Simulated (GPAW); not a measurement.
# Al7Fe9 (bcc Fe9Al7): moments or none

Wanted: the moments of Al7Fe9 (bcc Fe9Al7) and the energy gained by spin polarisation.

Main program and level: GPAW 26.7.0; PBE; plane waves with GPAW's PAW setups, scalar-relativistic.

## Step 1: Starting point

The structure is cubic, space group Pm-3m (No. 221). The conventional cell has a = 6.059 Å, b = 6.059 Å, c = 6.059 Å, α = 90.00°, β = 90.00°, γ = 90.00°. Nearest to Al lie 8 Fe at 2.62 Å. Nearest to Fe lie 7 Al at 2.62 Å and 1 Fe at 2.62 Å. Al has 8 Fe at 2.62 Å nearest. Nearest to Fe lie 8 Fe at 2.62 Å. ordered model alloy on an ideal lattice, lattice constant by linear interpolation, atoms not relaxed. Farther neighbours are not listed.

The cell is a made-up one and need not be a known phase.

## Step 2: Order 1, typed as ferro +++++++++

The parallel start comes first: it fits the smallest cell, keeps the most symmetry and shows whether parallel moments form.

Contents of order1.py:

```python
import json
import numpy as np
from ase import Atoms
from ase.parallel import paropen, parprint
from gpaw import GPAW

atoms = Atoms(['Al', 'Fe', 'Al', 'Fe', 'Al', 'Fe', 'Al', 'Fe', 'Fe', 'Fe', 'Al', 'Fe', 'Al', 'Fe', 'Al', 'Fe'],
    cell=[[6.05925, 0.0, 0.0],
         [0.0, 6.05925, 0.0],
         [0.0, 0.0, 6.05925]],
    scaled_positions=[[0.0, 0.0, 0.0],
         [0.25, 0.25, 0.25],
         [0.0, 0.0, 0.5],
         [0.25, 0.25, 0.75],
         [0.0, 0.5, 0.0],
         [0.25, 0.75, 0.25],
         [0.0, 0.5, 0.5],
         [0.25, 0.75, 0.75],
         [0.5, 0.0, 0.0],
         [0.75, 0.25, 0.25],
         [0.5, 0.0, 0.5],
         [0.75, 0.25, 0.75],
         [0.5, 0.5, 0.0],
         [0.75, 0.75, 0.25],
         [0.5, 0.5, 0.5],
         [0.75, 0.75, 0.75]],
    pbc=True,
    magmoms=[0.0, 2.4, 0.0, 2.4, 0.0, 2.4, 0.0, 2.4, 2.4, 2.4, 0.0, 2.4, 0.0, 2.4, 0.0, 2.4])
atoms.calc = GPAW(mode={'name': 'pw', 'ecut': 450},
    xc='PBE',
    kpts={'size': (7, 7, 7), 'gamma': True},
    occupations={'name': 'fermi-dirac', 'width': 0.05},
    convergence={'density': 1e-05, 'energy': 1e-05},
    maxiter=200,
    mixer={'name': 'pulay', 'beta': 0.04, 'nmaxold': 8, 'weight': 100},
    symmetry={'tolerance': 1e-4},
    txt='order1.txt')
e = atoms.get_potential_energy(force_consistent=True)
res = {'free_energy': e, 'energy_sigma0': atoms.get_potential_energy(), 'fermi_energy': atoms.calc.get_fermi_level()}
res['moments'] = atoms.get_magnetic_moments().tolist()
res['total'] = atoms.get_magnetic_moment()
parprint('site moments (muB):', np.round(res['moments'], 3))
parprint(f"total moment: {res['total']:.3f} muB")
parprint(f'free energy: {e:.6f} eV')
atoms.calc.write('order1.gpw')
with paropen('results.json', 'w') as f:
    json.dump(res, f)
```

On the command line:

```console
$ OMP_NUM_THREADS=1 mpirun -n 4 gpaw python order1.py > order1.log
```

Numbers of over 12 decimals in the logs are rounded to 6 here.

Log:

```text
site moments (muB): [-0.068  1.943 -0.07   1.943 -0.07   1.943 -0.055  1.943  2.642  1.943
 -0.068  1.943 -0.068  1.943 -0.07   1.943]
total moment: 17.402 muB
free energy: -109.329901 eV

--- order1.txt ---
Input parameters:
  mode=PW(ecut=450),
  convergence={'density': 1e-05, 'energy': 1e-05},
  kpts=MonkhorstPack(size=(7, 7, 7), gamma=True),
  maxiter=200,
  mixer=Pulay(name='pulay', nmaxold=8, beta=0.04, weight=100, sigma=0.015, g_ss=None),
  occupations=Occupations(name='fermi-dirac', width=0.05),
  symmetry=Symmetry(tolerance=0.0001),
  xc=XC(name='PBE')

Diagonalizing LCAO Hamiltonian
Converting LCAO to pw mode
     .--------------.
    /|              |
   / |              |
  /  |  Fe     Fe   |
 *   |              |
 | Al|Fe   AlFe     |
 |   |  Fe     Fe   |
 Al  .---Al---------.
 |  / Fe     Fe    /
 | /l      Al     /
 |/              /
 Al------Fe-----*

Atoms  # Å, Bohr magnetons
|    | symbol |        x |        y |        z |    initial magnetic moments |
|----|--------|----------|----------|----------|-----------------------------|
|  0 |     Al | 0.000000 | 0.000000 | 0.000000 | ( 0.0000,  0.0000,  0.0000) |
|  1 |     Fe | 1.514812 | 1.514812 | 1.514812 | ( 0.0000,  0.0000,  2.4000) |
|  2 |     Al | 0.000000 | 0.000000 | 3.029625 | ( 0.0000,  0.0000,  0.0000) |
|  3 |     Fe | 1.514812 | 1.514812 | 4.544437 | ( 0.0000,  0.0000,  2.4000) |
|  4 |     Al | 0.000000 | 3.029625 | 0.000000 | ( 0.0000,  0.0000,  0.0000) |
|  5 |     Fe | 1.514812 | 4.544437 | 1.514812 | ( 0.0000,  0.0000,  2.4000) |
|  6 |     Al | 0.000000 | 3.029625 | 3.029625 | ( 0.0000,  0.0000,  0.0000) |
|  7 |     Fe | 1.514812 | 4.544437 | 4.544437 | ( 0.0000,  0.0000,  2.4000) |
|  8 |     Fe | 3.029625 | 0.000000 | 0.000000 | ( 0.0000,  0.0000,  2.4000) |
|  9 |     Fe | 4.544437 | 1.514812 | 1.514812 | ( 0.0000,  0.0000,  2.4000) |
| 10 |     Al | 3.029625 | 0.000000 | 3.029625 | ( 0.0000,  0.0000,  0.0000) |
| 11 |     Fe | 4.544437 | 1.514812 | 4.544437 | ( 0.0000,  0.0000,  2.4000) |
| 12 |     Al | 3.029625 | 3.029625 | 0.000000 | ( 0.0000,  0.0000,  0.0000) |
| 13 |     Fe | 4.544437 | 4.544437 | 1.514812 | ( 0.0000,  0.0000,  2.4000) |
| 14 |     Al | 3.029625 | 3.029625 | 3.029625 | ( 0.0000,  0.0000,  0.0000) |
| 15 |     Fe | 4.544437 | 4.544437 | 4.544437 | ( 0.0000,  0.0000,  2.4000) |

Unit cell  # Å
| periodic |        x |        y |        z |  lengths |    angles |
|----------|----------|----------|----------|----------|-----------|
|      yes | 6.059250 | 0.000000 | 0.000000 | 6.059250 | 90.000000 |
|      yes | 0.000000 | 6.059250 | 0.000000 | 6.059250 | 90.000000 |
|      yes | 0.000000 | 0.000000 | 6.059250 | 6.059250 | 90.000000 |

Number of symmetries: 16

BZ-sampling:
  Number of BZ points: 343
  Number of IBZ points: 40

  Monkhorst-Pack size: [7, 7, 7]
  Monkhorst-Pack shift: [0, 0, 0]

K-points  # in reciprocal-cell coordinates
|     |                                coordinates |     weight |
|-----|--------------------------------------------|------------|
|   0 | (  0.00000000,   0.00000000,   0.00000000) | 0.00291545 |
|   1 | (  0.00000000,   0.14285714,   0.00000000) | 0.01166181 |
|   2 | (  0.00000000,   0.14285714,   0.14285714) | 0.01166181 |
|   3 | (  0.00000000,   0.28571429,   0.00000000) | 0.01166181 |
|   4 | (  0.00000000,   0.28571429,   0.14285714) | 0.02332362 |
|   5 | (  0.00000000,   0.28571429,   0.28571429) | 0.01166181 |
|   6 | (  0.00000000,   0.42857143,   0.00000000) | 0.01166181 |
|   7 | (  0.00000000,   0.42857143,   0.14285714) | 0.02332362 |
|   8 | (  0.00000000,   0.42857143,   0.28571429) | 0.02332362 |
|   9 | (  0.00000000,   0.42857143,   0.42857143) | 0.01166181 |
| ... |                                            |            |
|  39 | (  0.42857143,   0.42857143,   0.42857143) | 0.02332362 |

Plane wave coefficients: 4845
Cutoff: 450.000000 eV

Spin-components: 2 (collinear spins)
Bands:           73
Projectors:      89
Spin-degeneracy: 1
Datatype:        complex128

Parallelization:
  kpt:    4
  domain: 1
  band:   1

Density:
  Valence electrons: 93.0
  Components: 2
  Grid points: [30 30 30]
  Charge: 0.0  # |e|

Potential:
  Grid points: [30 30 30]

species:
  Al:
    name:    Aluminium
    Z:       13.0
    valence: 3
    core:    10
    charge:  0.0  # [|e|]
    compensation charges:
      type: gauss
      rc: 0.34  # [Å]
      lmax: 2
    cutoffs:
      filter: 1.91  # [Å]
      core: 2.36  # [Å]
    projectors
    | kind |    occ | energy [eV] | rcut [Å] |
    |------|--------|-------------|----------|
    |   3s |  2.000 |      -7.753 |    1.085 |
    |   3p |  1.000 |      -2.712 |    1.085 |
    |    s |        |      19.459 |    1.085 |
    |    p |        |      24.499 |    1.085 |
    |    d |        |       0.000 |    1.085 |

    Using partial waves for Al as LCAO basis

  Fe:
    name:    Iron
    Z:       26.0
    valence: 8
    core:    18
    charge:  0.0  # [|e|]
    compensation charges:
      type: gauss
      rc: 0.33  # [Å]
      lmax: 2
    cutoffs:
      filter: 2.06  # [Å]
      core: 2.67  # [Å]
    projectors
    | kind |    occ | energy [eV] | rcut [Å] |
    |------|--------|-------------|----------|
    |   4s |  2.000 |      -5.291 |    1.164 |
    |   4p |  0.000 |      -1.326 |    1.058 |
    |   3d |  6.000 |      -7.505 |    1.058 |
    |    s |        |      21.920 |    1.164 |
    |    p |        |      25.885 |    1.058 |
    |    d |        |      19.706 |    1.058 |

    Using partial waves for Fe as LCAO basis

Reference energy: -357799.054254  # eV

eigensolver:
  PPCG
  Converge bands: occupied
  niter=2

density mixing:
  Pulay-Mixer
  Linear mixing parameters: 0.04
  Old densities: 8
  Fourier metric: weight=100, sigma=0.015

occupation numbers:
  Fermi-Dirac:
    width: 0.0500  # eV

poisson solver:
  ecut: 3600.000000  # eV

xc functional:
  name: PBE with 2 nearest neighbor stencil

convergence criteria:
- Maximum integral of absolute [dens]ity change: 1e-05 electrons / valence electron
- Maximum [total energy] change in last 3 cyles: 1e-05 eV / valence electron
- Maximum integral of absolute [eigenst]ate change: 4e-08 eV^2 / valence electron
maximum number of iterations: 200

SCF iterations
|iter     |      energy | eigst |  dens |  magmom |
|---------|-------------|-------|-------|---------|
|iter:   1|       0s | -108.838924 | +0.45 |       | +21.6714|
|iter:   2|      14s | -108.946726 | -0.99 | -0.97 | +21.5286|
|iter:   3|      29s | -108.848754 | -1.84 | -1.06 | +21.2905|
|iter:   4|      44s | -108.979377 | -1.43 | -1.11 | +20.4018|
|iter:   5|      59s | -109.221652 | -1.22 | -1.22 | +20.6855|
|iter:   6|      73s | -109.305178 | -1.93 | -1.13 | +19.3537|
|iter:   7|      88s | -109.298730 | -3.13 | -1.33 | +19.3552|
|iter:   8|     103s | -109.297378 | -4.10 | -1.34 | +19.3468|
|iter:   9|     118s | -109.286273 | -4.40 | -1.34 | +19.3354|
|iter:  10|     133s | -109.225966 | -1.61 | -1.35 | +18.0821|
[... 47 iterations left out ...]
|iter:  58|     761s | -109.224647c| -7.69c| -4.31 | +17.4035|
|iter:  59|     772s | -109.224643c| -7.50c| -4.43 | +17.4022|
|iter:  60|     783s | -109.224638c| -7.99c| -4.61 | +17.4016|
|iter:  61|     790s | -109.224638c| -8.24c| -4.72 | +17.4019|
|iter:  62|     797s | -109.224635c| -7.85c| -4.75 | +17.4024|
|iter:  63|     804s | -109.224634c| -8.37c| -4.87 | +17.4022|
|iter:  64|     811s | -109.224635c| -8.62c| -4.88 | +17.4023|
|iter:  65|     818s | -109.224630c| -8.22c| -4.88 | +17.4016|
|iter:  66|     825s | -109.224629c| -8.46c| -4.93 | +17.4017|
|iter:  67|     832s | -109.224631c| -9.09c| -5.11c| +17.4022|

Converged in 67 steps
Energy contributions relative to reference atoms: (reference = -357799.054254)

Energy contributions:
  Kinetic:          51.969939
  Coulomb:         -34.782608
  Zero:              1.162134
  External:          0.000000
  Xc:             -127.468827
  Entropy:          -0.210540
  Spinorbit:         0.000000
  ----------------------------
  Free energy:    -109.329901
  Extrapolated:   -109.224631

dipole moment: (-41.444853, -45.878123, -45.878123)  # |e|*Ang

Total magnetic moment: (0.000000, 0.000000, 17.402161)

Local magnetic moments
|        x |        y |         z |
|----------|----------|-----------|
| 0.000000 | 0.000000 | -0.068360 |  # Al   0
| 0.000000 | 0.000000 |  1.942926 |  # Fe   1
| 0.000000 | 0.000000 | -0.070263 |  # Al   2
| 0.000000 | 0.000000 |  1.942926 |  # Fe   3
| 0.000000 | 0.000000 | -0.070263 |  # Al   4
| 0.000000 | 0.000000 |  1.942926 |  # Fe   5
| 0.000000 | 0.000000 | -0.055189 |  # Al   6
| 0.000000 | 0.000000 |  1.942926 |  # Fe   7
| 0.000000 | 0.000000 |  2.641849 |  # Fe   8
| 0.000000 | 0.000000 |  1.942926 |  # Fe   9
| 0.000000 | 0.000000 | -0.068360 |  # Al  10
| 0.000000 | 0.000000 |  1.942926 |  # Fe  11
| 0.000000 | 0.000000 | -0.068360 |  # Al  12
| 0.000000 | 0.000000 |  1.942926 |  # Fe  13
| 0.000000 | 0.000000 | -0.070263 |  # Al  14
| 0.000000 | 0.000000 |  1.942926 |  # Fe  15

Fermi level: 8.091
Eigenvalues  # (at kpt = [0.000, 0.000, 0.000])
| band index |      eig [eV] | occ [0-1] |      eig [eV] | occ [0-1] |
|------------|---------------|-----------|---------------|-----------|
|          0 |        -1.664 |     1.000 |        -1.694 |     1.000 |
|        ... |               |           |               |           |
|         41 |         6.569 |     1.000 |         8.589 |     0.000 |
|         42 |         6.569 |     1.000 |         8.738 |     0.000 |
|         43 |         6.569 |     1.000 |         8.833 |     0.000 |
|         44 |         6.774 |     1.000 |         8.833 |     0.000 |
|         45 |         6.774 |     1.000 |         8.903 |     0.000 |
|         46 |         6.959 |     1.000 |         8.903 |     0.000 |
|         47 |         7.088 |     1.000 |         8.903 |     0.000 |
|         48 |         7.088 |     1.000 |         9.219 |     0.000 |
|         49 |         7.088 |     1.000 |         9.219 |     0.000 |
|         50 |         7.269 |     1.000 |         9.291 |     0.000 |
|         51 |         7.269 |     1.000 |         9.291 |     0.000 |
|         52 |         7.269 |     1.000 |         9.291 |     0.000 |
|         53 |         7.298 |     1.000 |         9.335 |     0.000 |
|         54 |         7.298 |     1.000 |         9.335 |     0.000 |
|         55 |         7.704 |     1.000 |         9.555 |     0.000 |
|        ... |               |           |               |           |
|         72 |        13.564 |     0.000 |        13.802 |     0.000 |

No gap
No difference between direct/indirect transitions
```

Run time: 14 min. Hardware: 4 MPI ranks of Arm Neoverse V1, shared host; peak memory 1.4 GiB; 57 min of CPU time.

Spin moment in the augmentation sphere by atom:

```csv
atom,spin moment in the augmentation sphere (μB)
Al1,-0.07
Fe2,1.94
Al3,-0.07
Fe4,1.94
Al5,-0.07
Fe6,1.94
Al7,-0.06
Fe8,1.94
Fe9,2.64
Fe10,1.94
Al11,-0.07
Fe12,1.94
Al13,-0.07
Fe14,1.94
Al15,-0.07
Fe16,1.94
```

This step gave:

```
magnetization : 17.40 μB
final state   : ferromagnetic
```

After 67 cycles the largest moment stands at 2.64 μB.

(Part 1 of 2 ends here.)

[Logs and program files are shortened in this print: banners, set-up blocks, solver, clock and traceback lines can be left out without a mark of their own.]

[Logs are printed without paths, hosts, clocks, repeated set-up lines and the standing remarks that a program may print on its own settings, such as how far it seeks lower states.]

[Hosts, paths, dates, database ids (printed as entryN), source tags and the programs' standing remarks are cut or masked in the printed files.]

[Where a cell is said to come from a database of computed structures, the database is the Materials Project.]
